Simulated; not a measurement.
# C2H4 on Mg(0001), hcp start, 2x2 cell: work function, bands and core levels, part 4 of 4

Wanted: core-level shifts and unfolded surface bands for C2H4 on Mg(0001), hcp start, 2x2 cell.

DFT, PBE, plane-wave PAW, default files, scalar-relativistic.

So far, work function, upper face (eV): step 2 (the clean face) 3.76; step 3 (relaxation) 3.43.

### 4. Layer-resolved bands, DOS and potential (continued)

Shapes are the site's partial DOS without matrix elements, which overweights lines from ligand s bands. Emission peaks, by row:

```
          line  energy (eV)  height (%)
           C K        -14.8       6.003
           C K          -11       20.28
           C K        -7.55       82.08
           C K         -6.5         100
           C K         -5.1       92.87
           C K         -1.1       52.43
C K, E along x        -14.8       16.43
C K, E along x          -11        53.1
C K, E along x        -6.45       148.9
C K, E along x         -4.5       64.98
C K, E along y        -7.65       214.1
C K, E along y        -5.15       187.7
C K, E along z         -6.5       117.1
C K, E along z        -3.45       85.55
C K, E along z         -1.1       140.9
       Mg L2,3         -2.9       96.15
       Mg L2,3         -1.9         100
```

The spectra weight each projected shell by its atomic cross section (Dirac–Hartree–Slater) and angular factor, for linear light with the analyser at 0° from the polarisation. Broadening, on top of any smearing of the DOS itself: a Gaussian of 0.6 eV and a Lorentzian of 0.2 eV plus 0.05 times the binding energy (full widths), Fermi edge at 300 K. Each atom is damped by exp[−depth/(λ cos θ)], θ = 60° from the normal, λ from the universal curve. Curves are cut 10 eV under the photon energy, above any shell that the free atom's threshold puts out of reach, or at the lower edge of the window: 11.2 eV at 21.2 eV, 16.8 eV at 100 eV, 16.8 eV at 250 eV, 16.8 eV at 1486.7 eV and 16.8 eV at 8047.8 eV. A star in tables and legends marks shells that hold the states left over by the projection (18.4 % of the filled ones), a stand-in for orbitals that the files don't project on. Dipole terms alone, which is rough above 3 keV; no background, satellites or final-state effects.

How the area divides among the shells (%):

```
 shell  21.2 eV  100 eV  250 eV  1486.7 eV  8047.8 eV
  H 1s     23.2     5.8     2.5        0.3        0.1
  C 2s      2.5    37.9    45.5       22.7       11.0
  C 2p     69.8    44.2    17.0        1.0        0.1
 Mg 3s      4.4    10.2    31.8       74.8       88.7
Mg 3p*      0.1     1.8     3.2        1.2        0.2
```

Cross sections used, in Mb an electron:

```
 shell  21.2 eV  100 eV  250 eV  1486.7 eV  8047.8 eV
  H 1s      1.9   0.019  0.0011     3.0e-6     9.6e-9
  C 2s     0.58    0.18   0.028     3.1e-4     2.0e-6
  C 2p      2.7   0.079  0.0047     9.8e-6     1.2e-8
 Mg 3s     0.12   0.029  0.0069     1.8e-4     2.0e-6
Mg 3p*    0.039   0.016  0.0023     1.3e-5     2.9e-8
```

Regions along c: top from 14.0 to 21.7 Å, middle from 10.5 to 14.0 Å, bottom from 3.5 to 10.5 Å.

States with weight above 0.08 nearest the zero at K of the zone, within the window kept, -7.7 to 4.0 eV (levels that the program groups as degenerate share a row):

```
E (eV)  weight, total  weight, top  weight, middle  weight, bottom
 -1.42           0.11         0.11            0.01            0.00
 -0.64           0.46         0.31            0.12            0.03
 -0.41           0.41         0.14            0.17            0.10
 -0.30           0.99         0.10            0.63            0.26
 -0.26           0.83         0.03            0.34            0.47
 -0.18           0.74         0.06            0.32            0.36
  0.38           0.99         0.07            0.15            0.77
  0.41           0.70         0.41            0.14            0.15
  0.45           0.67         0.24            0.15            0.27
  0.85           0.52         0.09            0.21            0.22
```

States with weight above 0.08 nearest the zero at Γ of the zone, within the window kept, -7.7 to 4.0 eV (levels that the program groups as degenerate share a row):

```
E (eV)  weight, total  weight, top  weight, middle  weight, bottom
 -2.20           0.63         0.16            0.14            0.34
 -1.16           0.09         0.03            0.02            0.04
 -0.99           0.32         0.10            0.09            0.14
 -0.27           0.33         0.11            0.10            0.13
  0.72           0.21         0.06            0.05            0.10
  1.36           0.66         0.24            0.11            0.29
  2.06           0.09         0.02            0.01            0.05
  2.52           0.46         0.39            0.01            0.02
  2.77           0.53         0.12            0.07            0.25
  3.33           0.71         0.35            0.05            0.17
```

The largest force component on a free atom is 0.007 eV/Å, so the atoms are at rest for these settings too. At the Fermi level the DOS is 8.31 states/eV a cell.

### 5. Z+1 stand-in on atom 7

System of this step: Mg15AlH4C2. The cell holds 22 atoms: 4 H, 2 C, 1 Al and 15 Mg. Cell: a = 6.380 Å, b = 6.380 Å, c = 24.485 Å, α = 90.0°, β = 90.0°, γ = 60.0°. It derives from Mg. Regions: ad, 6 atoms (4 H and 2 C); L1, 4 atoms (1 Al and 3 Mg); L2, 4 atoms (4 Mg); L3, 4 atoms (4 Mg); rest, 4 atoms (4 Mg). Vacuum lies along c.

An atom with a screened core hole acts much like the next element, so total energies with that element on different sites give core-level shifts.

File input.yaml:

```yaml
crystal:
  lattice:
    - [6.38, 0.0, 0.0]
    - [3.19, 5.5252420761, 0.0]
    - [0.0, 0.0, 24.485]
  atoms:
    - { symbol: H, position: [0.094798783, 0.4429517228, 0.7188935624] }
    - { symbol: H, position: [0.2473125264, 0.1259692029, 0.72125192] }
    - { symbol: H, position: [0.463620736, 0.4429455673, 0.7188496572] }
    - { symbol: H, position: [0.6279186796, 0.1259650901, 0.7212468553] }
    - { symbol: C, position: [0.2411215258, 0.2792833642, 0.6992442927] }
    - { symbol: C, position: [0.4808184341, 0.2792672521, 0.6992339988] }
    - { symbol: Al, position: [0.0039097717, -0.0077928886, 0.619872096] }
    - { symbol: Mg, position: [0.4867908996, 0.0267393986, 0.6283771516] }
    - { symbol: Mg, position: [-0.0060589831, 0.4976470754, 0.6254500374] }
    - { symbol: Mg, position: [0.5088955545, 0.4977383279, 0.6254115881] }
    - { symbol: Mg, position: [0.8343220442, 0.3315663773, 0.5185210451] }
    - { symbol: Mg, position: [0.3319854096, 0.3362171425, 0.518822455] }
    - { symbol: Mg, position: [0.8296802672, 0.8340822105, 0.5175171061] }
    - { symbol: Mg, position: [0.3363145255, 0.8341063354, 0.5175098636] }
    - { symbol: Mg, position: [0.0, 0.0, 0.412293241] }
    - { symbol: Mg, position: [0.5, 0.0, 0.412293241] }
    - { symbol: Mg, position: [0.0, 0.5, 0.412293241] }
    - { symbol: Mg, position: [0.5, 0.5, 0.412293241] }
    - { symbol: Mg, position: [0.833333333, 0.333333333, 0.306309986] }
    - { symbol: Mg, position: [0.333333333, 0.333333333, 0.306309986] }
    - { symbol: Mg, position: [0.833333333, 0.833333333, 0.306309986] }
    - { symbol: Mg, position: [0.333333333, 0.833333333, 0.306309986] }
kpoints:
  mp_grid: { grid: [6, 6, 1] }
scf:
  occupations: { method: fermi_dirac, width: 0.05 }
  n_extra_bands: 19
hamiltonian:
  xc: pbe
  pseudopotentials: { kind: paw }
output:
  forces: true
  write_potential: true
  volumetric_format: []
efield:
  axis: 3
  dipole_correction: true
```

The run is started by

```console
$ dft run input.yaml --threads 8 --pin off --max-ram 20480MiB --backend cpu --events-out ev --progress --plain --runs-dir out
```

Numbers of over 12 decimals in the logs are rounded to 6 here.

Log:

```text
[...]
Crystal: 22 atoms, lattice volume = 863.122 Å³
Basis set: ecut = 420 eV, 16905 PW (Γ), exchange–correlation on 90×90×360 points (8 copies of the dense FFT grid, shifted against one another)
Bands: 102, of which v1, the nominal top of the filled ones, is band 83 counted from 1 (82 counted from 0)
Symmetry: 1 space group operations
[...]
k-points: 20 of 36 (time reversal used)
[...]
SCF iter   1: F=—  HF=-29956.692131 eV  |F-HF|=—  |Δ(HF+E_count)|=         —  Δρ=2.23e-3  dr2=1.44e-1  ethr=1.77e-3  p=0.007 e·Å  D=1.43e-3 V/Å  ΔV_dip=-0.04 eV  dr2_dipole=1.45e-2  V_vac-E_F(+/−)=3.79/3.82 eV  ⟨swp⟩=12.3  Hψ=10994  notcnv=0  defer=69
[...]
SCF iter   7: F=-29956.685147 eV  HF=-29956.685147 eV  |F-HF|=8.44e-9  |Δ(HF+E_count)|=   4.04e-7  Δρ=1.02e-6  dr2=2.58e-8  ethr=6.06e-11  p=0.032 e·Å  D=6.72e-3 V/Å  ΔV_dip=-0.16 eV  dr2_dipole=1.81e-9  V_vac-E_F(+/−)=3.59/3.75 eV  ⟨swp⟩=24.8  Hψ=14969  notcnv=0
[...]
SCF 1 converged in 7 iterations: F = -29956.685147 eV  dr2 = 2.58e-8
[...]
SCF converged after 7 iterations
Free energy (F): -29956.685147 eV
[...]
Internal energy: -29956.617682 eV  (E = F + TS)
E sigma→0 (E₀):  -29956.651414 eV
Entropy (-TS):   -0.067466 eV (-3.067 meV/atom)
Fermi energy:    0.612164 eV
Dipole field:    D = 0.006696 V/Å  (p = 0.031937 e·Å, saw-weighted, corrected)
Work function:   Φ+ = 3.5858 eV   Φ− = 3.7496 eV
[...]
--- Forces (eV/Å), atoms counted from 1 ---
  atom   1  H     -0.02049981     0.02219371     0.00189525
  atom   2  H     -0.04444105     0.00417180    -0.09363125
  atom   3  H      0.01758351     0.02180347     0.00264980
  atom   4  H      0.04558931     0.00460826    -0.09431120
  atom   5  C      0.22277401     0.11109291     0.05827780
  atom   6  C     -0.22209026     0.10502107     0.05981000
  atom   7  Al    -0.00015206    -0.09490841    -0.46396080
  atom   8  Mg     0.00044317     0.01113671     0.03414299
  atom   9  Mg    -0.04742638    -0.06458152     0.06510949
  atom  10  Mg     0.04717897    -0.06459115     0.06448852
  atom  11  Mg    -0.00008860    -0.12900704     0.11491808
  atom  12  Mg     0.00004934     0.01500504    -0.00696869
  atom  13  Mg     0.08401313     0.03799863     0.15487361
  atom  14  Mg    -0.08370020     0.03776148     0.15449279
  atom  15  Mg    -0.00001705     0.01167298     0.04788748
  atom  16  Mg     0.00030622     0.04120100     0.04541771
  atom  17  Mg     0.01106386    -0.03430068     0.05158620
  atom  18  Mg    -0.01065781    -0.03450944     0.05145498
  atom  19  Mg    -0.00011561    -0.00168753    -0.07508733
  atom  20  Mg     0.00011180    -0.01442586    -0.04015350
  atom  21  Mg    -0.00789001     0.00724273    -0.06646342
  atom  22  Mg     0.00796531     0.00707730    -0.06646277
  max |Σ_I F_I| component: 3.43e-5 eV/Å
--- Band table (eV; the first three rows and the last of 20) ---
  k-point 0: bands = [... 79 lower, -0.4642, -0.4371, -0.4203, 0.0010, 0.1693, 0.4421, 0.8183, 0.9360, ... 15 higher]
  k-point 1: bands = [... 79 lower, -0.2467, -0.1431, 0.0487, 0.1748, 0.3492, 0.6856, 1.0768, 1.1933, ... 15 higher]
  k-point 2: bands = [... 79 lower, 0.0537, 0.3554, 0.5484, 0.7279, 0.8376, 1.3268, 1.5924, 1.6900, ... 15 higher]
  k-point 19: bands = [... 79 lower, 0.0148, 0.2125, 0.7464, 1.0259, 1.2583, 1.8918, 2.0925, 2.2275, ... 15 higher]
```

Elapsed: 19 s, on 8 threads of Intel Xeon at 2.60GHz (Ice Lake), shared host; peak memory 3.9 GiB.

Numbers from this step:

- free energy: -29956.6851 eV
- energy at zero smearing: -29956.6514 eV
- smearing term TS: 0.06747 eV
- Fermi energy: 0.6122 eV

### 6. Z+1 stand-in on atom 10

System of this step: Mg15AlH4C2. The cell holds 22 atoms: 4 H, 2 C, 15 Mg and 1 Al. Cell: a = 6.380 Å, b = 6.380 Å, c = 24.485 Å, α = 90.0°, β = 90.0°, γ = 60.0°. It derives from Mg. Regions: ad, 6 atoms (4 H and 2 C); L1, 4 atoms (3 Mg and 1 Al); L2, 4 atoms (4 Mg); L3, 4 atoms (4 Mg); rest, 4 atoms (4 Mg). Vacuum lies along c.

The same swap on atom 10.

Changes to input.yaml since step 5:

```diff
@@ -12,6 +12,6 @@
     - { symbol: C, position: [0.4808184341, 0.2792672521, 0.6992339988] }
-    - { symbol: Al, position: [0.0039097717, -0.0077928886, 0.619872096] }
+    - { symbol: Mg, position: [0.0039097717, -0.0077928886, 0.619872096] }
     - { symbol: Mg, position: [0.4867908996, 0.0267393986, 0.6283771516] }
     - { symbol: Mg, position: [-0.0060589831, 0.4976470754, 0.6254500374] }
-    - { symbol: Mg, position: [0.5088955545, 0.4977383279, 0.6254115881] }
+    - { symbol: Al, position: [0.5088955545, 0.4977383279, 0.6254115881] }
     - { symbol: Mg, position: [0.8343220442, 0.3315663773, 0.5185210451] }
```

Log:

```text
[...]
Crystal: 22 atoms, lattice volume = 863.122 Å³
Basis set: ecut = 420 eV, 16905 PW (Γ), exchange–correlation on 90×90×360 points (8 copies of the dense FFT grid, shifted against one another)
Bands: 102, of which v1, the nominal top of the filled ones, is band 83 counted from 1 (82 counted from 0)
Symmetry: 1 space group operations
[...]
k-point 1: bands = [... 79 lower, -0.2428, -0.0695, 0.0569, 0.2729, 0.6726, 0.8012, 1.0368, 1.2940, ... 15 higher]
  k-point 2: bands = [... 79 lower, 0.1077, 0.2597, 0.6767, 0.7811, 0.9887, 1.6109, 1.6387, 1.8216, ... 15 higher]
  k-point 19: bands = [... 79 lower, -0.0414, 0.2034, 0.8935, 1.0855, 1.3295, 1.8468, 2.2964, 2.3117, ... 15 higher]
[key lines of the parts left out:]
SCF converged after 7 iterations
Free energy (F): -29956.758964 eV
Fermi energy:    0.714507 eV
Dipole field:    D = 0.014142 V/Å  (p = 0.067457 e·Å, saw-weighted, corrected)
Work function:   Φ+ = 3.3653 eV   Φ− = 3.7114 eV
```

Wall time 19 s (8 threads); peak memory 3.9 GiB; 2.5 min of CPU time.

Numbers from this step:

| Item | Value |
| --- | --- |
| free energy | -29956.7590 eV |
| energy at zero smearing | -29956.7228 eV |
| smearing term TS | 0.07225 eV |
| Fermi energy | 0.7145 eV |

### 7. Z+1 stand-in on atom 15

System of this step: Mg15AlH4C2. The cell holds 22 atoms: 4 H, 2 C, 15 Mg and 1 Al. Its edges and angles: a = 6.380 Å, b = 6.380 Å, c = 24.485 Å, α = 90.0°, β = 90.0°, γ = 60.0°. It derives from Mg. Regions: ad, 6 atoms (4 H and 2 C); L1, 4 atoms (4 Mg); L2, 4 atoms (4 Mg); L3, 4 atoms (1 Al and 3 Mg); rest, 4 atoms (4 Mg). Vacuum lies along c.

The same swap on atom 15.

Changes to input.yaml since step 6:

```diff
@@ -15,3 +15,3 @@
     - { symbol: Mg, position: [-0.0060589831, 0.4976470754, 0.6254500374] }
-    - { symbol: Al, position: [0.5088955545, 0.4977383279, 0.6254115881] }
+    - { symbol: Mg, position: [0.5088955545, 0.4977383279, 0.6254115881] }
     - { symbol: Mg, position: [0.8343220442, 0.3315663773, 0.5185210451] }
@@ -20,3 +20,3 @@
     - { symbol: Mg, position: [0.3363145255, 0.8341063354, 0.5175098636] }
-    - { symbol: Mg, position: [0.0, 0.0, 0.412293241] }
+    - { symbol: Al, position: [0.0, 0.0, 0.412293241] }
     - { symbol: Mg, position: [0.5, 0.0, 0.412293241] }
```

Log:

```text
[...]
Crystal: 22 atoms, lattice volume = 863.122 Å³
Basis set: ecut = 420 eV, 16905 PW (Γ), exchange–correlation on 90×90×360 points (8 copies of the dense FFT grid, shifted against one another)
Bands: 102, of which v1, the nominal top of the filled ones, is band 83 counted from 1 (82 counted from 0)
Symmetry: 1 space group operations
[...]
k-point 0: bands = [... 79 lower, -0.3717, -0.3586, -0.3300, 0.0417, 0.3882, 0.6300, 0.9493, 1.0627, ... 15 higher]
  k-point 1: bands = [... 79 lower, -0.3086, -0.0289, 0.1726, 0.3198, 0.5529, 0.7217, 1.1122, 1.3189, ... 15 higher]
  k-point 2: bands = [... 79 lower, 0.1233, 0.2833, 0.5011, 0.8046, 0.8611, 1.4087, 1.7599, 1.7814, ... 15 higher]
  k-point 19: bands = [... 79 lower, 0.0231, 0.2292, 0.9278, 1.0425, 1.3525, 1.8407, 1.9618, 2.1814, ... 15 higher]
[key lines of the parts left out:]
SCF converged after 7 iterations
Free energy (F): -29956.862126 eV
Fermi energy:    0.694343 eV
Dipole field:    D = 0.012656 V/Å  (p = 0.060368 e·Å, saw-weighted, corrected)
Work function:   Φ+ = 3.4146 eV   Φ− = 3.7243 eV
```

Run time: 19 s. Hardware: 8 threads; peak memory 3.9 GiB.

This step gave:

```
free energy             : -29956.8621 eV
energy at zero smearing : -29956.8296 eV
smearing term TS        : 0.06507 eV
Fermi energy            : 0.6943 eV
```

### 8. Shifts from the Z+1 runs

An atom with a screened core hole acts like the next element, so the difference of two such total energies is the shift between the two sites; positive is more bound. Shifts count from the last listed atom of each element.

```
atom   region  replaced by  shell meant  free energy (eV)  shift (eV)
 Mg7  layer 1           Al           2p        -29956.685       +0.18
Mg10  layer 1           Al           2p        -29956.759       +0.10
Mg15  layer 3           Al           2p        -29956.862       +0.00
```

The stand-in's nearest image is 6.4 Å away. The method gives no absolute levels and the same shift for every shell of an atom.

### 9. Another try

In this try the input is made faulty on purpose, to show what that does.

This step: DFT, PBE, plane-wave PAW, default files, scalar-relativistic; changed: crystal.atoms[0].symbol = "Xx", scf.max_iter = 80.

System of this step: Mg8H2C. The cell holds 22 atoms: 4 H, 2 C and 16 Mg. Cell: a = 6.380 Å, b = 6.380 Å, c = 24.485 Å, α = 90.0°, β = 90.0°, γ = 60.0°. It derives from Mg. How the cell was made: adsorbate; added: C2H4; site: hcp; coverage 0.25 monolayer; cell: 2x2; on one face. Regions: ad, 6 atoms (4 H and 2 C); L1, 4 atoms (4 Mg); L2, 4 atoms (4 Mg); L3, 4 atoms (4 Mg); rest, 4 atoms (4 Mg). Vacuum lies along c.

Changes to input.yaml since step 7:

```diff
@@ -6,3 +6,3 @@
   atoms:
-    - { symbol: H, position: [0.094798783, 0.4429517228, 0.7188935624] }
+    - { symbol: Xx, position: [0.094798783, 0.4429517228, 0.7188935624] }
     - { symbol: H, position: [0.2473125264, 0.1259692029, 0.72125192] }
@@ -20,3 +20,3 @@
     - { symbol: Mg, position: [0.3363145255, 0.8341063354, 0.5175098636] }
-    - { symbol: Al, position: [0.0, 0.0, 0.412293241] }
+    - { symbol: Mg, position: [0.0, 0.0, 0.412293241] }
     - { symbol: Mg, position: [0.5, 0.0, 0.412293241] }
@@ -32,3 +32,4 @@
   occupations: { method: fermi_dirac, width: 0.05 }
-  n_extra_bands: 19
+  n_extra_bands: 25
+  max_iter: 80
 hamiltonian:
@@ -40,2 +41,13 @@
   volumetric_format: []
+  dos:
+    projected:
+      site_lists:
+        adsorbate: [0, 1, 2, 3, 4, 5]
+        layer_1: [6, 7, 8, 9]
+        layer_2: [10, 11, 12, 13]
+        layer_3: [14, 15, 16, 17]
+        other_layers: [18, 19, 20, 21]
+    de: 0.05
+    e_range: [-30, 12]
+    method: { smearing: { sigma: 0.15, scheme: gaussian } }
 efield:
```

Log:

```text
Error: YAML parse error: error: line 7 column 17: `Xx` is not an element symbol (H … Og, case-exact)
 --> <input>:7:17
  |
5 |     - [0.0, 0.0, 24.485]
6 |   atoms:
7 |     - { symbol: Xx, position: [0.094798783, 0.4429517228, 0.7188935624] }
  |                 ^ `Xx` is not an element symbol (H … Og, case-exact)
8 |     - { symbol: H, position: [0.2473125264, 0.1259692029, 0.72125192] }
9 |     - { symbol: H, position: [0.463620736, 0.4429455673, 0.7188496572] }
  |
```

Elapsed: 0.02 s, on 8 threads; peak memory 0.026 GiB.

The program refused the input before any cycle.

The program's message: “Error: YAML parse error: error: line 7 column 17: `Xx` is not an element symbol (H … Og, case-exact)”

The change that led to it: crystal.atoms[0].symbol = "Xx".

### 10. What came out

- work function: 3.43 eV (other face 3.72 eV)
- change from the clean face: -0.33 eV
- Mg core shifts among the listed atoms, from the last listed one: +0.00 to +0.18 eV

**Reading.** The Fermi level of C2H4 on Mg(0001), hcp start, 2x2 cell lies 3.43 eV (other face 3.72 eV) below the vacuum, a change of -0.33 eV from the clean face. Only the strongest levels a point were stored, too few to count surface states. After relaxation C6 stands 1.82 Å above the top layer, bonded to 2 Mg atoms at 2.34 Å. The bare lower face differs from the lower face of the clean 1×1 slab by 0.04 eV, a measure of the error from mesh and slab. Core shifts by the Z+1 route: Mg +0.00 to +0.18 eV. Among the sites run, the most bound Mg 2p level is that of Mg7 (layer 1), bonded to 9 Mg; the least bound, 0.18 eV shallower, that of Mg15 (layer 3), bonded to 12 Mg. At 21.2 eV the valence spectrum has its highest listed peaks within 10.8 eV at 1.1 eV (C 2p), 5.1 eV (C 2p), 6.5 eV (C 2p) and 7.6 eV (C 2p). At 1486.7 eV the valence spectrum has its highest listed peaks within 13 eV at 1.9 eV (Mg 3s), 3.0 eV (Mg 3s) and 11.0 eV (C 2s). The shell named is the one with most of the intensity, cross sections included, not always the one with most states there. The slab's own atoms span 7.9 Å, so bulk bands appear as a few quantum-well levels, and states of the two faces can mix. The program warns of density or levels in the vacuum in some of these runs, so vacuum levels and energy differences can be a little off.

[Logs are printed without paths, hosts, clocks, repeated set-up lines and the standing remarks that a program may print on its own settings, such as how far it seeks lower states.]

[Hosts, paths, dates, database ids (printed as entryN), source tags and the programs' standing remarks are cut or masked in the printed files.]

[Maps of the electrostatic potential energy from the program leave out the sawtooth potential of an applied field or a dipole correction, so their vacuum need not be flat; work functions include it.]
